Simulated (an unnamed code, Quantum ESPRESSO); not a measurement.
# Tuning the work function of Al(111), part 3 of 7

Which overlayers raise and which lower the work function of Al(111), and does electronegativity predict it?

Quantum ESPRESSO 7.5; plane-wave DFT, PBE, GBRV ultrasoft pseudopotentials; geometry by the unnamed code with PAW datasets.

So far. Step 3 (SCF with pw.x, clean face): Inside the slab this potential holds the local part of the pseudopotentials, which can be repulsive at the nuclei; only its value in the vacuum has a meaning of its own. Step 4 (Projected density of states, clean face): The atomic orbitals miss 1.6 % of the occupied states; for empty states the projections can miss much more.

### 5. Relaxation with the unnamed code, N overlayer

Level of this step: plane-wave DFT, PBE, unnamed-code PAW (unnamed code).

System of this step: Al(111), 5 layers, one monolayer of N on fcc sites. The cell holds 6 atoms: 5 Al and 1 N. Its edges and angles: a = 2.864 Å, b = 2.864 Å, c = 28.353 Å, α = 90.0°, β = 90.0°, γ = 60.0°. It derives from Al. Vacuum lies along c.

input.yaml

```yaml
crystal:
  lattice:
    - [2.8637824638, 0.0, 0.0]
    - [1.4318912319, 2.4801083646, 0.0]
    - [0.0, 0.0, 28.3530743609]
  atoms:
    - { symbol: Al, position: [0.6666666667, 0.6666666667, 0.2927372141] }
    - { symbol: Al, position: [0.0, 0.0, 0.3752068807] }
    - { symbol: Al, position: [0.3333333333, 0.3333333333, 0.4576765474] }
    - { symbol: Al, position: [0.6666666667, 0.6666666667, 0.540146214] }
    - { symbol: Al, position: [0.0, 0.0, 0.6226158806] }
    - { symbol: "N", position: [0.3333333333, 0.3333333333, 0.6570402925] }
kpoints:
  mp_grid: { grid: [12, 12, 1] }
hamiltonian:
  xc: pbe
scf:
  occupations: { method: fermi_dirac, width: 0.1 }
  convergence: { dr2_threshold: 1.0e-08 }
efield:
  axis: 3
  dipole_correction: true
  ramp_position: 0.97
  ramp_width: 0.04
relax:
  f_tol: 0.01
  constraints: [{ sites: [0, 1, 2] }]
output:
  write_potential: true
  write_density: true
  volumetric_format: npy
```

On the command line:

```
dft run input.yaml --threads 2 --pin off --max-ram 4096MiB --backend cpu --events-out ev --progress --plain --runs-dir out
```

Numbers of over 12 decimals in the logs are rounded to 6 here.

The program printed:

```text
[...]
Crystal: 6 atoms, lattice volume = 201.377 Å³
Basis set: ecut = 420 eV, 3959 PW (Γ), exchange–correlation on 40×40×384 points (8 copies of the dense FFT grid, shifted against one another)
Bands: 16, of which v1, the nominal top of the filled ones, is band 10 counted from 1 (9 counted from 0)
Symmetry: 6 space group operations
[...]
F+E_penalty+E_count = -3071.59116014 eV   max|allowed force component| = 1.468e-3 eV/Å
  atoms:
    - { symbol: Al, position: [0.666667, 0.666667, 0.292737] }
    - { symbol: Al, position: [0.0, 0.0, 0.375207] }
    - { symbol: Al, position: [0.333333, 0.333333, 0.4576765474] }
    - { symbol: Al, position: [0.666667, 0.666667, 0.540106] }
    - { symbol: Al, position: [0, 0, 0.648636] }
    - { symbol: N, position: [0.333333, 0.333333, 0.657041] }
[key lines of the parts left out:]
SCF converged after 6 iterations
Free energy (F): -3071.591160 eV
Fermi energy:    0.767967 eV
Dipole field:    D = -0.047517 V/Å  (p = -0.052881 e·Å, saw-weighted, corrected)
Work function:   Φ+ = 5.3542 eV   Φ− = 4.0070 eV
```

It took 20 s on 2 threads of Arm Neoverse V2, shared host; peak memory 0.38 GiB; 39 s of CPU time.

The steps of the relaxation:

```csv
step,energy less that of the first step (eV),largest force component (eV/Å)
1,0.0000,3.4662
2,-0.3677,2.8366
3,-1.0910,1.0453
4,-1.1835,0.3508
5,-1.2019,0.1054
6,-1.2039,0.0179
7,-1.2040,0.0018
8,-1.2040,0.0015
```

Forces are held to the 6 operations that the run works with; a distortion that breaks them can't arise in this run.

The atoms that moved most (Å):

```csv
atom,dx,dy,dz,length
Al5,0.000,0.000,0.738,0.738
```

Final coordinates:

```cif
data_structure
_symmetry_space_group_name_H-M 'P 1'
_symmetry_Int_Tables_number 1
_cell_length_a 2.8638
_cell_length_b 2.8638
_cell_length_c 28.3531
_cell_angle_alpha 90.000
_cell_angle_beta 90.000
_cell_angle_gamma 60.000
_cell_volume 201.38
loop_
_atom_site_label
_atom_site_type_symbol
_atom_site_fract_x
_atom_site_fract_y
_atom_site_fract_z
_atom_site_occupancy
Al1 Al 0.66667 0.66667 0.29274 1
Al2 Al 0.00000 0.00000 0.37521 1
Al3 Al 0.33333 0.33333 0.45768 1
Al4 Al 0.66667 0.66667 0.54011 1
Al5 Al 0.00000 0.00000 0.64864 1
N6 N 0.33333 0.33333 0.65704 1
```

The relaxation lowers the energy by 201 meV an atom. Held were the atoms numbered 1, 2 and 3; the forces quoted are those on the free ones.

This step gave:

```
free energy                     : -3071.5912 eV
energy at zero smearing         : -3071.5599 eV
smearing term TS                : 0.06252 eV
Fermi energy                    : 0.7680 eV
work function of the upper face : 5.354 eV
work function of the lower face : 4.007 eV
dipole along the normal         : -0.05288 e·Å
```

### 6. SCF with pw.x, N overlayer

Level of this step: plane-wave DFT, PBE, GBRV ultrasoft pseudopotentials (Quantum ESPRESSO 7.5).

N.esm.in

```
&control
  prefix = 'N.esm'
  outdir = './out'
  pseudo_dir = './pseudo'
  calculation = 'scf'
  tprnfor = .true.
/
&system
  ibrav = 0
  nat = 6
  ntyp = 2
  ecutwfc = 40
  ecutrho = 200
  occupations = 'smearing'
  smearing = 'mv'
  degauss = 0.02
  assume_isolated = 'esm'
  esm_bc = 'bc1'
/
&electrons
  conv_thr = 1e-07
  mixing_beta = 0.4
  electron_maxstep = 120
  mixing_mode = 'local-TF'
/
ATOMIC_SPECIES
  Al  26.9815  al_pbe_v1.uspp.F.UPF
  N   14.0070  n_pbe_v1.2.uspp.F.UPF
CELL_PARAMETERS angstrom
  2.86378246382125 0.00000000000000 0.00000000000000
  1.43189123191063 2.48010836458159 0.00000000000000
  0.00000000000000 0.00000000000000 28.35307436090000
ATOMIC_POSITIONS crystal
  Al  0.666666666667 0.666666666667 -0.182151840716
  Al  0.000000000000 0.000000000000 -0.099682174116
  Al  0.333333333333 0.333333333333 -0.017212507416
  Al  0.666666666667 0.666666666667 0.065216560977
  Al  -0.000000000000 0.000000000000 0.173746545412
  N   0.333333333333 0.333333333333 0.182151840716
K_POINTS automatic
  12 12 1 0 0 0
```

On the command line:

```
OMP_NUM_THREADS=1 mpirun -n 2 pw.x -nk 2 -in N.esm.in > N.esm.out
```

The program printed:

```text
[banner, memory and clock lines left out]
Program PWSCF v.7.5 starts

          URL

     Message from routine setup:
     using ibrav=0 with symmetry is DISCOURAGED, use correct ibrav instead

     G-vector sticks info

     bravais-lattice index     =            0
     lattice parameter (alat)  =       5.4118  a.u.
     unit-cell volume          =    1358.9624 (a.u.)^3
     number of atoms/cell      =            6
     number of atomic types    =            2
     number of electrons       =        20.00
     number of Kohn-Sham states=           14
     kinetic-energy cutoff     =      40.0000  Ry
     charge density cutoff     =     200.0000  Ry
     scf convergence threshold =      1.0E-07
     mixing beta               =       0.4000
     number of iterations used =            8  local-TF  mixing
     Exchange-correlation= SLA  PW   PBE  PBE
                           (   1   4   3   4   0   0   0)

     Effective Screening Medium Method
     Boundary Conditions: Vacuum-Slab-Vacuum
     total charge in unit cell        =   0.0000
     grid points for fit at edges     =        4

     celldm(1)=   5.411765  celldm(2)=   0.000000  celldm(3)=   0.000000
     celldm(4)=   0.000000  celldm(5)=   0.000000  celldm(6)=   0.000000

     crystal axes: (cart. coord. in units of alat)
               a(1) = (   1.000000   0.000000   0.000000 )
               a(2) = (   0.500000   0.866025   0.000000 )
               a(3) = (   0.000000   0.000000   9.900568 )

     reciprocal axes: (cart. coord. in units 2 pi/alat)
               b(1) = (  1.000000 -0.577350  0.000000 )
               b(2) = (  0.000000  1.154701  0.000000 )
               b(3) = (  0.000000  0.000000  0.101004 )

     PseudoPot. # 1 for Al read from file:
     ./pseudo/al_pbe_v1.uspp.F.UPF
     Pseudo is Ultrasoft + core correction, Zval =  3.0
     Generated by new atomic code, or converted to UPF format
     Using radial grid of  893 points,  3 beta functions with:
                l(1) =   0
                l(2) =   1
                l(3) =   2
     Q(r) pseudized with  8 coefficients,  rinner =    0.900   0.900   0.900
                                                       0.900   0.900

     PseudoPot. # 2 for N  read from file:
     ./pseudo/n_pbe_v1.2.uspp.F.UPF
     Pseudo is Ultrasoft + core correction, Zval =  5.0
     Generated by new atomic code, or converted to UPF format
     Using radial grid of  729 points,  4 beta functions with:
                l(1) =   0
                l(2) =   0
                l(3) =   1
                l(4) =   1
     Q(r) pseudized with  8 coefficients,  rinner =    0.900   0.900   0.900

     atomic species   valence    mass     pseudopotential
     Al                3.00    26.98150     Al( 1.00)
     N                 5.00    14.00700     N ( 1.00)

      6 Sym. Ops. (no inversion) found

   Cartesian axes

     site n.     atom                  positions (alat units)
         1        Al     tau(   1) = (   1.0000000   0.5773503  -1.8034068  )
         2        Al     tau(   2) = (   0.0000000   0.0000000  -0.9869102  )
         3        Al     tau(   3) = (   0.5000000   0.2886751  -0.1704136  )
         4        Al     tau(   4) = (   1.0000000   0.5773503   0.6456810  )
         5        Al     tau(   5) = (   0.0000000   0.0000000   1.7201896  )
         6        N      tau(   6) = (   0.5000000   0.2886751   1.8034068  )

     number of k points=    19  Marzari-Vanderbilt smearing, width (Ry)=  0.0200
                       cart. coord. in units 2pi/alat
        k(    1) = (   0.0000000   0.0000000   0.0000000), wk =   0.0138889
        k(    2) = (   0.0000000   0.0962250   0.0000000), wk =   0.0833333
        k(    3) = (   0.0000000   0.1924501   0.0000000), wk =   0.0833333
        k(    4) = (   0.0000000   0.2886751   0.0000000), wk =   0.0833333
        k(    5) = (   0.0000000   0.3849002   0.0000000), wk =   0.0833333
        k(    6) = (   0.0000000   0.4811252   0.0000000), wk =   0.0833333
        k(    7) = (   0.0000000  -0.5773503   0.0000000), wk =   0.0416667
        k(    8) = (   0.0833333   0.1443376   0.0000000), wk =   0.0833333
        k(    9) = (   0.0833333   0.2405626   0.0000000), wk =   0.1666667
        k(   10) = (   0.0833333   0.3367877   0.0000000), wk =   0.1666667
        k(   11) = (   0.0833333   0.4330127   0.0000000), wk =   0.1666667
        k(   12) = (   0.0833333  -0.6254628   0.0000000), wk =   0.1666667
        k(   13) = (   0.1666667   0.2886751   0.0000000), wk =   0.0833333
        k(   14) = (   0.1666667   0.3849002   0.0000000), wk =   0.1666667
        k(   15) = (   0.1666667  -0.6735753   0.0000000), wk =   0.1666667
        k(   16) = (   0.1666667  -0.5773503   0.0000000), wk =   0.0833333
        k(   17) = (   0.2500000  -0.7216878   0.0000000), wk =   0.0833333
        k(   18) = (   0.2500000  -0.6254628   0.0000000), wk =   0.1666667
        k(   19) = (   0.3333333  -0.5773503   0.0000000), wk =   0.0277778

     Dense  grid:    64777 G-vectors     FFT dimensions: (  25,  25, 243)

     Smooth grid:    46307 G-vectors     FFT dimensions: (  24,  24, 216)

     Initial potential from superposition of free atoms

     starting charge      19.9877, renormalised to      20.0000

     negative rho (up, down):  1.841E-04 0.000E+00
     Starting wfcs are   24 randomized atomic wfcs

     Self-consistent Calculation

     iteration #  1     ecut=    40.00 Ry     beta= 0.40
     Davidson diagonalization with overlap
     ethr =  1.00E-02,  avg # of iterations =  4.1

     negative rho (up, down):  8.538E-07 0.000E+00

     total energy              =     -53.61753904 Ry
     estimated scf accuracy    <       1.42319966 Ry

     iteration #  2     ecut=    40.00 Ry     beta= 0.40
     Davidson diagonalization with overlap
     ethr =  7.12E-03,  avg # of iterations =  1.0

     negative rho (up, down):  3.789E-05 0.000E+00

     total energy              =     -53.33845894 Ry
     estimated scf accuracy    <       0.78690234 Ry

     iteration #  3     ecut=    40.00 Ry     beta= 0.40
     Davidson diagonalization with overlap
     ethr =  3.93E-03,  avg # of iterations =  4.3

     negative rho (up, down):  3.593E-08 0.000E+00

     total energy              =     -53.55980532 Ry
     estimated scf accuracy    <       0.22622606 Ry

     iteration #  4     ecut=    40.00 Ry     beta= 0.40
     Davidson diagonalization with overlap
     ethr =  1.13E-03,  avg # of iterations =  4.7

     negative rho (up, down):  3.155E-08 0.000E+00

     total energy              =     -53.72005032 Ry
[...]
estimated scf accuracy    <       0.00000636 Ry

     iteration # 31     ecut=    40.00 Ry     beta= 0.40
     Davidson diagonalization with overlap
     ethr =  3.18E-08,  avg # of iterations =  6.0

     negative rho (up, down):  3.964E-04 0.000E+00

     total energy              =     -53.68148709 Ry
     estimated scf accuracy    <       0.00000215 Ry

     iteration # 32     ecut=    40.00 Ry     beta= 0.40
     Davidson diagonalization with overlap
     ethr =  1.07E-08,  avg # of iterations =  5.2

     negative rho (up, down):  3.501E-04 0.000E+00

     total energy              =     -53.68148164 Ry
     estimated scf accuracy    <       0.00000394 Ry

     iteration # 33     ecut=    40.00 Ry     beta= 0.40
     Davidson diagonalization with overlap
     ethr =  1.07E-08,  avg # of iterations =  3.0

     negative rho (up, down):  3.476E-04 0.000E+00

     total energy              =     -53.68147810 Ry
     estimated scf accuracy    <       0.00000104 Ry

     iteration # 34     ecut=    40.00 Ry     beta= 0.40
     Davidson diagonalization with overlap
     ethr =  5.20E-09,  avg # of iterations =  2.8

     negative rho (up, down):  3.472E-04 0.000E+00

     total energy              =     -53.68147722 Ry
     estimated scf accuracy    <       0.00000057 Ry

     iteration # 35     ecut=    40.00 Ry     beta= 0.40
     Davidson diagonalization with overlap
     ethr =  2.84E-09,  avg # of iterations =  4.6

     negative rho (up, down):  3.472E-04 0.000E+00

     total energy              =     -53.68147739 Ry
     estimated scf accuracy    <       0.00000037 Ry

     iteration # 36     ecut=    40.00 Ry     beta= 0.40
     Davidson diagonalization with overlap
     ethr =  1.84E-09,  avg # of iterations =  2.5

     negative rho (up, down):  3.467E-04 0.000E+00

     total energy              =     -53.68147640 Ry
     estimated scf accuracy    <       0.00000037 Ry

     iteration # 37     ecut=    40.00 Ry     beta= 0.40
     Davidson diagonalization with overlap
     ethr =  1.84E-09,  avg # of iterations =  2.5

     negative rho (up, down):  3.463E-04 0.000E+00

     total energy              =     -53.68147532 Ry
     estimated scf accuracy    <       0.00000013 Ry

     iteration # 38     ecut=    40.00 Ry     beta= 0.40
     Davidson diagonalization with overlap
     ethr =  6.65E-10,  avg # of iterations =  8.4

     negative rho (up, down):  3.508E-04 0.000E+00

     total energy              =     -53.68147722 Ry
     estimated scf accuracy    <       0.00000021 Ry

     iteration # 39     ecut=    40.00 Ry     beta= 0.40
     Davidson diagonalization with overlap
     ethr =  6.65E-10,  avg # of iterations =  3.3

     negative rho (up, down):  3.499E-04 0.000E+00

     End of self-consistent calculation

          k = 0.0000 0.0000 0.0000 (  5891 PWs)   bands (ev):

   -20.3127 -15.4473 -14.4440 -12.8410 -10.8119  -9.1019  -7.5774  -6.0520
    -6.0520  -5.0688  -2.6156  -1.0877  -0.4149   0.3006

          k = 0.0000 0.0962 0.0000 (  5911 PWs)   bands (ev):

   -20.2116 -15.2804 -14.2781 -12.6767 -10.6523  -8.9627  -7.4423  -6.4543
    -6.1155  -4.9033  -2.4452  -0.9116  -0.2414   0.4519

          k = 0.0000 0.1925 0.0000 (  5863 PWs)   bands (ev):

   -19.9194 -14.7808 -13.7814 -12.1855 -10.1783  -8.5568  -7.4522  -6.9912
    -6.2829  -4.4601  -1.9994  -0.4304   0.2201   0.6122

          k = 0.0000 0.2887 0.0000 (  5837 PWs)   bands (ev):

   -19.4741 -13.9515 -12.9575 -11.3732  -9.4335  -8.6062  -7.8697  -6.4987
    -6.3360  -3.8191  -2.4033  -1.4395  -1.1366   0.0827

          k = 0.0000 0.3849 0.0000 (  5798 PWs)   bands (ev):

   -18.9547 -12.7980 -11.8136 -10.2871  -9.7839  -8.2710  -7.0632  -6.7016
    -5.5170  -4.9903  -4.0827  -2.6567  -2.5609  -0.5905

          k = 0.0000 0.4811 0.0000 (  5750 PWs)   bands (ev):

   -18.5041 -11.3306 -10.7227 -10.3228  -8.7952  -7.5470  -7.0442  -6.8429
    -6.5104  -6.0193  -4.8582  -4.1250  -2.8616  -1.5079

          k = 0.0000-0.5774 0.0000 (  5748 PWs)   bands (ev):

   -18.3178 -11.0272  -9.5780  -9.5256  -8.6343  -8.5794  -7.2896  -6.8932
    -6.7031  -6.3233  -4.9147  -4.5532  -2.8946  -2.3191

          k = 0.0833 0.1443 0.0000 (  5863 PWs)   bands (ev):

   -20.0148 -14.9472 -13.9468 -12.3490 -10.3353  -8.6895  -7.2423  -7.0241
    -6.2631  -4.6028  -2.1360  -0.5775   0.0929   0.7327

          k = 0.0833 0.2406 0.0000 (  5829 PWs)   bands (ev):

   -19.6450 -14.2827 -13.2864 -11.6969  -9.7165  -8.2505  -8.0146  -6.6045
    -6.5271  -4.0453  -1.6814  -0.7028  -0.0385   0.1907

          k = 0.0833 0.3368 0.0000 (  5813 PWs)   bands (ev):

   -19.1585 -13.2912 -12.3021 -10.7329  -9.3373  -8.6678  -7.3928  -6.8235
    -5.8110  -3.8445  -3.0801  -2.5584  -1.2865  -0.6440

          k = 0.0833 0.4330 0.0000 (  5776 PWs)   bands (ev):

   -18.6629 -11.9797 -11.0096 -10.2759  -9.4029  -7.5814  -7.0591  -6.6017
    -6.1591  -5.2087  -4.6244  -3.6281  -2.1742  -1.5605

          k = 0.0833-0.6255 0.0000 (  5760 PWs)   bands (ev):

   -18.3303 -10.8635 -10.3509  -9.3838  -8.4457  -7.9415  -7.4014  -7.1897
    -6.4511  -5.9137  -5.3018  -3.7541  -3.3240  -1.6265

          k = 0.1667 0.2887 0.0000 (  5819 PWs)   bands (ev):

   -19.2312 -13.4560 -12.4655 -10.8907  -9.1630  -8.7040  -7.5071  -7.0066
    -5.9340  -3.4507  -2.1377  -1.7677  -1.1171  -0.9247

          k = 0.1667 0.3849 0.0000 (  5802 PWs)   bands (ev):

   -18.7568 -12.3062 -11.3270  -9.9391  -9.6070  -7.8338  -7.5032  -6.7363
    -5.1117  -4.5413  -3.6318  -2.9428  -2.2557  -2.0890

          k = 0.1667-0.6736 0.0000 (  5790 PWs)   bands (ev):

   -18.3550 -10.8459 -10.4417  -9.8489  -8.3277  -7.8540  -7.0795  -6.6672
    -6.1327  -5.6312  -4.4361  -3.7570  -3.2733  -2.4879

          k = 0.1667-0.5774 0.0000 (  5790 PWs)   bands (ev):

   -18.1922 -10.6736  -9.0994  -9.0446  -8.1805  -8.1027  -7.9637  -6.8368
    -6.2836  -6.0569  -4.5257  -4.2499  -3.3108  -2.3763

          k = 0.2500-0.7217 0.0000 (  5801 PWs)   bands (ev):

   -18.3671 -11.0047 -10.1943  -9.9590  -8.4685  -8.2688  -6.8085  -6.0209
    -5.3661  -5.1736  -4.4165  -4.1818  -3.6912  -2.9277

          k = 0.2500-0.6255 0.0000 (  5797 PWs)   bands (ev):

   -18.1194 -10.2501  -9.3883  -8.7984  -8.4277  -7.4967  -7.0289  -6.4715
    -6.0590  -5.6402  -5.0483  -4.8889  -4.0371  -3.0150

          k = 0.3333-0.5774 0.0000 (  5772 PWs)   bands (ev):

   -18.0311  -9.8595  -9.4642  -7.7034  -7.6171  -7.6157  -6.8268  -6.7703
    -6.6519  -5.9330  -5.3967  -5.2457  -4.3792  -3.0427

     the Fermi energy is    -4.6735 ev

!    total energy              =     -53.68147814 Ry
     estimated scf accuracy    <       0.00000006 Ry
     smearing contrib. (-TS)   =       0.00062201 Ry
     internal energy E=F+TS    =     -53.68210015 Ry

     The total energy is F=E-TS. E is the sum of the following terms:
     one-electron contribution =    1674.23590247 Ry
     hartree contribution      =    -835.10845219 Ry
     xc contribution           =     -27.08891661 Ry
     ewald contribution        =    -865.72063382 Ry

     convergence has been achieved in  39 iterations

     negative rho (up, down):  3.499E-04 0.000E+00

     Forces acting on atoms (cartesian axes, Ry/au):

     atom    1 type  1   force =     0.00000000    0.00000000    0.00102704
     atom    2 type  1   force =     0.00000000    0.00000000    0.00561561
     atom    3 type  1   force =     0.00000000    0.00000000   -0.00581746
     atom    4 type  1   force =    -0.00000000   -0.00000000   -0.00065230
     atom    5 type  1   force =     0.00000000    0.00000000   -0.00151225
     atom    6 type  2   force =     0.00000000    0.00000000    0.00131299

     Total force =     0.008418     Total SCF correction =     0.000347

     XML data file, charge density, pseudopotentials, collected wavefunctions

Note: The following floating-point exceptions are signalling: IEEE_DIVIDE_BY_ZERO IEEE_UNDERFLOW_FLAG
Note: The following floating-point exceptions are signalling: IEEE_DIVIDE_BY_ZERO IEEE_UNDERFLOW_FLAG
```

Read from the output:

```
free energy                                                    : -730.3737 eV
Fermi energy                                                   : -4.673 eV
vacuum line at the lower end of the cell, over the Fermi level : 3.992 eV
vacuum line at the upper end of the cell, over the Fermi level : 5.355 eV
```

The potential energy, planar mean oscillates, so the rows of the table below give means over windows of 2.34 Å about each position, cut where the curve ends. Its maxima inside the range that stand out by 2 % of the span (Å: eV): -4.0: -0.489, -1.6: -0.430, 0.7: -0.505, 3.4: 2.14. Its minima: -5.1: -14.1, -2.8: -14.2, -0.5: -14.2, 1.9: -14.1, 5.1: -21.4.

Electrostatic potential energy of an electron; zero at the Fermi level. The potential energy, planar mean by z; means over each step:

```csv
z (Å),"potential energy, planar mean (eV)"
-12.95,3.99
-10.61,3.99
-8.27,3.92
-5.93,-4.44
-3.59,-6.76
-1.25,-6.75
1.09,-6.73
3.43,-1.64
5.77,-5.37
8.11,5.33
10.45,5.35
12.79,5.35
```

The covered face stands at 5.35 eV against 4.10 eV when clean.

Inside the slab this potential holds the local part of the pseudopotentials, which can be repulsive at the nuclei; only its value in the vacuum has a meaning of its own.

[end of part 3 of 7]

[Logs are printed without paths, hosts, clocks, repeated set-up lines and the standing remarks that a program may print on its own settings, such as how far it seeks lower states.]

[Hosts, paths, dates, database ids (printed as entryN), source tags and the programs' standing remarks are cut or masked in the printed files.]

[Maps of the electrostatic potential energy from the unnamed code leave out the sawtooth potential of an applied field or a dipole correction, so their vacuum need not be flat; planar profiles and work functions include it.]
